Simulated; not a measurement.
Computed results, one entry a study.

```
! title: A hypothetical structure for CsAl3P
! method: DFT, PBEsol, plane-wave PAW, files of the set soft_1, scalar-relativistic, no spin, cell and ions relaxed at zero pressure; PAW set soft_1 (and 1 further level or step)
! program: unnamed code
! settings of one run: cutoff 420 eV, 5×5×5 k-mesh, Fermi-Dirac occupations, smearing width 0.05 eV, PAW set soft 1
! cost: 2 runs, 12 s in all on 4 threads of Intel Xeon Platinum 8375C at 2.90GHz (Ice Lake), shared host (the runs of this entry)
! notes: Bands cross the Fermi level, so it is a metal or semimetal at this level. The electron count is odd, which forces that without spin polarisation or a larger cell. Spin-orbit coupling is left out, which can matter for elements this heavy.
! space group, relaxed: Pm-3m
! conventional cell: a = 5.058, b = 5.058, c = 5.058 Å; α = 90.0°, β = 90.0°, γ = 90.0°
! volume per atom: 25.88 Å³ (guess 32.16)
CELL_PARAMETERS angstrom
5.05829 0.00000 0.00000
0.00000 5.05829 0.00000
0.00000 0.00000 5.05829
ATOMIC_POSITIONS crystal
Cs 0.00000 0.00000 0.00000
P 0.50000 0.50000 0.50000
Al 0.50000 0.50000 0.00000
Al 0.50000 0.00000 0.50000
Al 0.00000 0.50000 0.50000
```

[Logs are printed without paths, hosts, clocks, repeated set-up lines and the standing remarks that a program may print on its own settings, such as how far it seeks lower states.]

[Hosts, paths, dates, database ids (printed as entryN), source tags and the programs' standing remarks are cut or masked in the printed files.]
